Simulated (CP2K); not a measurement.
1,3-cyclohexadiene has these distinct C atoms: C1 (bonded to 2 C and 2 H), C2 (bonded to 2 C and H) and C3 (bonded to 2 C and H).

```xyz
14

C    -1.0556   -0.5744    0.5320
C     0.2547   -1.3233    0.5208
C     1.3965   -0.6897    0.1826
C     1.3780    0.7205   -0.2059
C     0.2172    1.3288   -0.5246
C    -1.0759    0.5507   -0.5144
H    -1.2058   -0.1476    1.5438
H    -1.8994   -1.2599    0.3682
H     0.2735   -2.3623    0.8533
H     2.3525   -1.2139    0.2197
H     2.3213    1.2660   -0.2586
H     0.2066    2.3688   -0.8548
H    -1.9327    1.2170   -0.3390
H    -1.2309    0.1193   -1.5231
```

Their partial C K spectra (CP2K XAS_TDP, all-electron GAPW, PBEh(45%), aug-cc-pVDZ, TDA, GW2X-corrected core level, no relativity) are given in random order, each times the number of alike atoms.

Gaussian full width 0.5 eV, oscillator strength per eV, alike atoms added, rows of zeros left out:

| E (eV) | curve 1 | curve 2 | curve 3 |
| --- | --- | --- | --- |
| 285.75 | 0.000 | 0.000 | 0.001 |
| 286.00 | 0.000 | 0.000 | 0.027 |
| 286.25 | 0.001 | 0.000 | 0.133 |
| 286.50 | 0.013 | 0.000 | 0.171 |
| 286.75 | 0.088 | 0.000 | 0.056 |
| 287.00 | 0.146 | 0.000 | 0.005 |
| 287.25 | 0.062 | 0.000 | 0.000 |
| 287.50 | 0.007 | 0.000 | 0.000 |
| 288.50 | 0.000 | 0.001 | 0.000 |
| 288.75 | 0.000 | 0.004 | 0.000 |
| 289.00 | 0.000 | 0.005 | 0.000 |
| 289.25 | 0.000 | 0.002 | 0.002 |
| 289.50 | 0.004 | 0.005 | 0.018 |
| 289.75 | 0.026 | 0.024 | 0.035 |
| 290.00 | 0.052 | 0.036 | 0.017 |
| 290.25 | 0.063 | 0.041 | 0.004 |
| 290.50 | 0.039 | 0.074 | 0.009 |
| 290.75 | 0.019 | 0.047 | 0.011 |
| 291.00 | 0.017 | 0.013 | 0.007 |
| 291.25 | 0.009 | 0.010 | 0.008 |
| 291.50 | 0.011 | 0.011 | 0.015 |
| 291.75 | 0.009 | 0.010 | 0.016 |
| 292.00 | 0.007 | 0.011 | 0.023 |
| 292.25 | 0.017 | 0.029 | 0.042 |
| 292.50 | 0.031 | 0.054 | 0.042 |
| 292.75 | 0.026 | 0.075 | 0.031 |
| 293.00 | 0.013 | 0.105 | 0.036 |
| 293.25 | 0.017 | 0.087 | 0.027 |
| 293.50 | 0.025 | 0.071 | 0.020 |
| 293.75 | 0.025 | 0.053 | 0.015 |
| 294.00 | 0.015 | 0.035 | 0.011 |
| 294.25 | 0.013 | 0.036 | 0.023 |
| 294.50 | 0.019 | 0.072 | 0.055 |
| 294.75 | 0.045 | 0.092 | 0.057 |
| 295.00 | 0.061 | 0.052 | 0.022 |

Q: Which curve belongs to which atom?

Curve 1: C3 (bonded to 2 C and H), leading line at 286.97 eV (f = 0.040 an atom), ionisation energy 291.74 eV, term value 4.77 eV. Curve 2: C1 (bonded to 2 C and 2 H), leading line at 289.93 eV (f = 0.009 an atom), ionisation energy 291.92 eV, term value 1.99 eV. Curve 3: C2 (bonded to 2 C and H), leading line at 286.42 eV (f = 0.049 an atom), ionisation energy 291.59 eV, term value 5.17 eV. The leading line of an atom is its first one with 35 % of the strongest within 2.5 eV of its lowest line over the strength cut. A line lies at the core ionisation energy, which rises as an atom loses charge to its neighbours or to a π system, less the term value, which is large for a low π* or σ* orbital with weight on that atom.

The run (CP2K, core-level spectrum, PBEh(45%), all-electron, C6H8, 14 atoms, basis aug-cc-pVDZ) took 41 s on 2 threads of Arm Neoverse V1, shared host.

[Banner, clock and machine lines of the logs are left out without a mark of their own.]

[Logs are printed without paths, hosts, clocks, repeated set-up lines and the standing remarks that a program may print on its own settings, such as how far it seeks lower states.]

[Hosts, paths, dates, database ids (printed as entryN), source tags and the programs' standing remarks are cut or masked in the printed files.]
